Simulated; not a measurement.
# Electron–phonon scattering in Pd(111) film of 5 layers, part 2 of 3

The plan: relax Pd(111) film of 5 layers, check its phonons, and, if the lattice is stable, compute its Eliashberg function and ρ(T).

DFT PBEsol, scalar-relativistic, plane waves, PAW.

So far: Starting point; Relaxation.

### Step 3. Tight relaxation

Residual forces and stress shift phonon frequencies, so the cell is relaxed again, with tight thresholds and the mesh and smearing of this input.

File input.yaml:

```yaml
crystal:
  lattice:
    - [2.6992588922, -2.8328e-06, 0.0]
    - [-1.3496269928, 2.3376281884, 0.0]
    - [0.0, 0.0, 41.7671398593]
  atoms:
    - { symbol: Pd, position: [0.0, 0.0, 0.1306982836] }
    - { symbol: Pd, position: [0.3333333333, 0.6666666667, 0.1850678533] }
    - { symbol: Pd, position: [0.6666666667, 0.3333333333, 0.2392259808] }
    - { symbol: Pd, position: [0.0, 0.0, 0.2933841084] }
    - { symbol: Pd, position: [0.3333333333, 0.6666666667, 0.3477536781] }
  periodic: [true, true, false]
kpoints:
  mp_grid: { grid: [12, 12, 1] }
hamiltonian:
  xc: pbesol
scf:
  occupations: { method: methfessel_paxton, width: 0.2 }
output:
  forces: true
  stress: true
  eigenvalues: true
  write_density: true
  write_potential: true
  elf: true
  volumetric_format: npy
relax:
  adjacent_minimum: "off"
  f_tol: 0.001
  max_steps: 60
  cell: { stress_2d_tol: 0.002 }
```

Run with:

```
$ dft run input.yaml --threads 4 --pin off --max-ram 16384MiB --backend cpu --events-out ev --progress --plain --runs-dir out
```

Numbers of over 12 decimals in the logs are rounded to 6 here.

The log of the run:

```text
[the first part of the log is left out]
  E_smearing   = -0.031347  (= −TS)
  E_closure    = 0.000000  (closes the sum)
  Σ components = -34531.903256   (vs F -34531.903256, Δ=0.00e0)
--- Forces (eV/Å), atoms counted from 1 ---
  atom   1  Pd    -0.00000000     0.00000000    -0.00001986
  atom   2  Pd     0.00000000     0.00000000     0.00003636
  atom   3  Pd    -0.00000000    -0.00000000     0.00000000
  atom   4  Pd    -0.00000000    -0.00000000    -0.00003636
  atom   5  Pd     0.00000000    -0.00000000     0.00001986
  max |Σ_I F_I| component: 1.16e-18 eV/Å
--- 2D stress c σ (N/m, compression-positive) ---
       -0.000244       0.000000       0.000000
        0.000000      -0.000244      -0.000000
        0.000000      -0.000000      -0.000000
  P = ½ c Tr σ = -0.0002 N/m
--- Band table (eV; the first three rows and the last of 19) ---
[...]
° read free of the cell's end (the report's vacuum.weakly_bound_levels)
--- Relaxed structure (4 steps of the walk, 4 accepted, 1 SCFs on fresh bases) ---
[...]
cell:  # Å, volume = 263.5880 Å³
    - [2.699480, -2.8330457975662638e-6, 0]
    - [-1.349738, 2.337820, 0]
    - [0, 0, 41.7671398593]
  atoms:
[...]
- { symbol: Pd, position: [0.333333, 0.666667, 0.185105] }
    - { symbol: Pd, position: [0.666667, 0.333333, 0.23922598084] }
[...]
- { symbol: Pd, position: [0.333333, 0.666667, 0.347714] }
```

The job ended after 28 s (4 threads of Arm Neoverse V2, shared host; peak memory 0.75 GiB; 1.8 min of CPU time).

Little changed from the start: no atom moved by 0.005 Å and no cell edge by 0.1 %.

Electrostatic potential energy in the ca plane at fractional y = 0.667, with atoms of Pd within 0.2 Å of it. With pseudopotentials it is smooth inside the atoms' cores, unlike the true potential.

Ten even steps from '0' (-59 eV) to '9' (0 eV), each cell a mean:
```
99987557999889998546898645899988999999999999
99987557999889998546898655899988999999999999
99998678998657898767898767898756799999999999
99999889985113799888999888997411489999999999
99999999972001589999999999996100279999999999
99999999972001589999999999996100279999999999
99999889984113799888999888997311489999999999
99998778997556898777898767898755799999999999
```
Columns run along c (16.0 Å, from fractional 0.08 to 0.47 of the cell; values clipped at the 3rd and 97th percentile), rows up along a (2.7 Å). Atoms in or near the plane, at fractional coordinates: Pd at (0.19, 0.33), Pd at (0.35, 0.33).

ELF in the ca plane at fractional y = 0.667, with atoms of Pd within 0.2 Å of it. It is the smooth field of the valence electrons, not physical close to the nuclei.

Ten even steps from '0' (0.00) to '9' (0.53), each cell a mean:
```
11246775333443334776434677533344432100000000
11246775333443334776434677533344432100000000
11235654334665434565333565433566532100000000
11234433347999533443333343335999842100000000
01234444359869634433333334447977962100000000
01234444359769634433333334447977962100000000
11234443348999533343333343335999952100000000
11234554335776433555333555434577532100000000
```
Columns run along c (16.0 Å, from fractional 0.08 to 0.47 of the cell), rows up along a (2.7 Å). Atoms in or near the plane, at fractional coordinates: Pd at (0.19, 0.33), Pd at (0.35, 0.33).

Valence density in the ca plane at fractional y = 0.667, with atoms of Pd within 0.2 Å of it. It is the smooth field of the valence electrons, not physical close to the nuclei.

Ten steps, logarithmic in the rise over the least value, from '0' (0 e/Å³) to '9' (12 e/Å³), each cell a mean:
```
00124654222332223565323565322233210000000000
00124554222332223565323565322233210000000000
00123443223554323444322444322455321000000000
00012332236887422332212233224788631000000000
00012222247998522222111222225899841000000000
00012222247998522222111222225899841000000000
00012332236887422232212233224788631000000000
00123443223564322443222444323455421000000000
```
Columns run along c (16.0 Å, from fractional 0.08 to 0.47 of the cell), rows up along a (2.7 Å). Atoms in or near the plane, at fractional coordinates: Pd at (0.19, 0.33), Pd at (0.35, 0.33).

### Step 4. Phonons: q 2×2×1, k 6×6×1

Couplings are defined for a stable lattice alone, so phonons come first.

File input.yaml:

```yaml
crystal:
  lattice:
    - [2.6994803186, -2.833e-06, 0.0]
    - [-1.3497377058, 2.3378199494, 0.0]
    - [0.0, 0.0, 41.7671398593]
  atoms:
    - { symbol: Pd, position: [0.0, 0.0, 0.1307380509] }
    - { symbol: Pd, position: [0.3333333333, 0.6666666667, 0.1851046513] }
    - { symbol: Pd, position: [0.6666666667, 0.3333333333, 0.2392259808] }
    - { symbol: Pd, position: [0.0, 0.0, 0.2933473104] }
    - { symbol: Pd, position: [0.3333333333, 0.6666666667, 0.3477139108] }
  periodic: [true, true, false]
kpoints:
  mp_grid: { grid: [6, 6, 1] }
hamiltonian:
  xc: pbesol
scf:
  occupations: { method: methfessel_paxton, width: 0.2 }
output:
  eigenvalues: true
phonons:
  method: dfpt
  qmesh: [2, 2, 1]
  temperatures: { t_max: 1000, t_step: 50 }
  qpath:
    path:
      - [0.0, 0.0, 0.0]
      - [0.5, 0.0, 0.0]
      - [0.33333333, 0.33333333, 0.0]
      - [0.0, 0.0, 0.0]
    npoints: 10
```

The log of the run:

```text
Warning: crystal.symmetry: narrowed to the stabiliser of the run's FFT grids — unitary ops 12 → 6. A phonons.method: dfpt run fills in the rows of the dynamical matrix that it does not solve by its symmetry operations, which is exact only for operations that map its FFT grids onto themselves: filled in by any other, the frequencies could depend on the order in which like atoms are typed, or, by more than the grids' own error, on where the crystal sits among the grids' points. Excluded: 6 operations. The run can therefore solve more perturbations, solve them on more k-points, or both, and cost more. [rest of the remark cut]
[...]
Crystal: 5 atoms, lattice volume = 263.588 Å³
Basis set: ecut = 420 eV, 5209 PW (Γ), exchange–correlation on 40×40×576 points (8 copies of the dense FFT grid, shifted against one another)
Bands: 54, of which v1, the nominal top of the filled ones, is band 45 counted from 1 (44 counted from 0)
Symmetry: 12 space group operations
k-points: 7 of 36 (irreducible under 6 space group operations, time reversal used)
[...]
SCF iter   1: F=—  HF=-34532.047859 eV  |F-HF|=—  |Δ(HF+E_count)|=         —  Δρ=1.30e-2  dr2=2.87e0  ethr=1.77e-3  ⟨swp⟩=19.7  Hψ=2970  notcnv=0
[...]
SCF iter  17: F=-34531.946611 eV  HF=-34531.946611 eV  |F-HF|=1.75e-10  |Δ(HF+E_count)|=  5.24e-10  S|Δr|=    0.00e0  Δρ=1.72e-8  dr2=1.22e-12  ethr=1.00e-12  ⟨swp⟩=23.9  Hψ=3067  notcnv=0
SCF 1 converged in 17 iterations: F = -34531.946611 eV  dr2 = 1.22e-12
[...]
phonons: the bands overlap, so this run is a metal and interpolates without the dipole-dipole term. If the crystal is really an insulator or semiconductor, its LO-TO splitting is missing
NSCF: frozen V_eff on 7 k-points
WARN: eigensolver did not converge (k=1): 1 band(s) unlocked after 2 eigensolves, warm-restarted (20 sweeps on the last) at ethr=3.24e-12 eV (storage-precision floor; scheduled 1.00e-12 eV) (lowest unlocked band 53, counted from 0; max residual 1.09e-4 eV among the unlocked bands, 1.09e-4 eV over every band; other slots of this pass that fall short are told together in one closing line; warning suppressed until the next SCF loop or pass starts)
WARN: eigensolver did not converge in 4 slots of this pass, the one above among them; of largest residual over every band (k=5): 1 band(s) unlocked (lowest unlocked band 53, counted from 0; max residual 2.17e-4 eV among the unlocked bands, 2.17e-4 eV over every band); of lowest unlocked band (k=1): band 53
[...]
DFPT response loops at q = (0, 0, 0) (fractional): preconditioner auto → none (partly filled bands, converged f_vac=0.697); β = 0.50; Anderson in place of MSR1
[...]
SCF converged after 17 iterations
Stability not checked: this state was not tested for a lower state beside it, because cold or Methfessel-Paxton smearing, or corrected tetrahedra, fill the levels in a way that the test cannot read (fill_not_monotonic; see scf.lower_state_search)
Free energy (F): -34531.946611 eV
[...]
Internal energy: -34531.922395 eV  (E = F + TS)
E sigma→0 (E₀):  -34531.940557 eV
Entropy (-TS):   -0.024216 eV (-4.843 meV/atom)
Fermi energy:    -5.289077 eV
[...]
--- Band table (eV; the first three rows and the last of 7) ---
  k-point 0: bands = [... 41 lower, -6.3874, -6.3874, -5.9924, -5.9924, -5.5288, -5.5288, -5.3473, -5.3473, ... 5 higher]
  k-point 1: bands = [... 41 lower, -6.7608, -6.5124, -6.4010, -6.0199, -5.8176, -5.5471, -5.3264, -4.5809, ... 5 higher]
  k-point 2: bands = [... 41 lower, -5.8111, -5.7263, -5.6591, -5.5910, -5.4823, -5.2730, -4.6384, -2.7655, ... 5 higher]
  k-point 6: bands = [... 41 lower, -5.7522, -5.5964, -5.5110, -5.5110, 1.1961, 1.1961, 1.3776, 1.7454, ... 5 higher]
  ° read free of the cell's end (the report's vacuum.weakly_bound_levels)
--- Phonons (Γ-DFPT): 10 representative perturbations + reference (Σ response iterations 79) ---
  ASR residual: 1.445e-4 → 0.000e0 eV/Å²; symmetrization residual: 9.040e-6 eV/Å²
  The last average, over the group as it would stand without the narrowing to the FFT grids, took up to 7.799e-6 eV/Å² of the zone centre's force constants
  ASR residual per site (eV/Å²): 7.36e-6 3.46e-5 1.44e-4 2.34e-5 7.34e-6
  Γ frequencies (cm⁻¹): 0.00 0.00 0.00 23.00 23.00 45.83 45.83 72.34 78.98 78.98 104.32 104.32 143.21 197.17 230.83
--- Phonons (arbitrary-q DFPT): 2 irreducible q on the 2×2×1 mesh ---
  q = [0.0000, 0.0000, 0.0000] (star 1, of the zone-centre solve; hermiticity 1.57e-6, symmetrization 4.85e-10, taken by the last average 6.75e-7): -0.00 -0.00 0.00 23.00 23.00 45.83 45.83 72.34 78.98 78.98 104.32 104.32 143.21 197.17 230.83
  q = [0.0000, -0.5000, 0.0000] (star 3, 15 solved perturbations in 195 linear systems a pass and spin channel, the states on 13 of 36 k-point pairs; hermiticity 1.10e-6, symmetrization 1.10e-13, taken by the last average 3.85e-7): 118.38 121.80 144.13 144.66 148.57 150.31 163.77 166.89 174.70 176.55 210.79 211.32 244.04 246.34 253.32
  sum rule: each row above includes the acoustic sum rule's correction from the zone centre's row sums; it moved no ω² by more than (0.61 cm⁻¹)²
  mesh force constants: q→R imaginary residual 1.16e-17; ASR residual 1.445e-4 → 0.000e0 eV/Å²; symmetrization residual 1.243e-14 eV/Å²
  interpolated dispersion: 31 rows × 15 modes
  density of states and harmonic sums: on the 26×26×1 q-mesh, interpolated from the force constants of a 2×2×1 supercell (no non-analytic term)
  largest difference from the sums on the solved wave vectors: F 5.42e-2 eV, S 1.18e-4 and C_V 6.35e-5 eV/K
  zero-point energy: 0.148469 eV/cell   skipped modes (ω ≤ 0): 4, of them read as no rigid motion or as one in doubt: 1 (8.876e-3 modes/cell left out, lowest -7.23 cm⁻¹)   left out of the sums: 8.88e-4 of the cell's modes: C_V's classical limit lies that fraction below 3 k_B per atom; for a crystal, a wire or a layer, F and S can be off by more, and a phonons.interpolated_qmesh denser along its periods is the remedy for the sampling
```

Wall time 2.9 min (4 threads); peak memory 2.6 GiB; 11 min of CPU time.

In the SCF lines HF is the Harris–Foulkes energy and dr2 the Hartree energy of the density residual, in eV; the loop may stop once dr2 is under the threshold and the program's other checks hold. Hψ counts applications of the Hamiltonian.

This step gave:

| Quantity | Value |
| --- | --- |
| zero point energy | 0.1485 eV/cell |
| share of imaginary modes in the plain interpolation between solved wavevectors | 9.00e-4 |
| highest frequency, solved or plainly interpolated | 253.3 cm⁻¹ |

Solved on the 2×2×1 mesh alone; all other wavevectors are interpolated. Phonon branches along the path, in cm⁻¹:

```tsv
point	branch 1	branch 2	branch 3	branch 4	branch 12	branch 13	branch 14	branch 15
Γ	0	0	0	23	104	143	197	231
halfway	75	91	101	104	181	190	204	220
M	118	122	144	145	211	244	246	253
halfway	123	123	144	153	210	238	240	247
K	128	128	151	151	217	227	230	230
halfway	84	96	122	122	192	199	210	217
Γ	0	0	0	23	104	143	197	231
```

Among the solved wavevectors the lowest mode, translations apart, is 23 cm⁻¹, so these are real on this k mesh.

(Part 2 of 3 ends here.)

[Logs are printed without paths, hosts, clocks, repeated set-up lines and the standing remarks that a program may print on its own settings, such as how far it seeks lower states.]

[Hosts, paths, dates, database ids (printed as entryN), source tags and the programs' standing remarks are cut or masked in the printed files.]
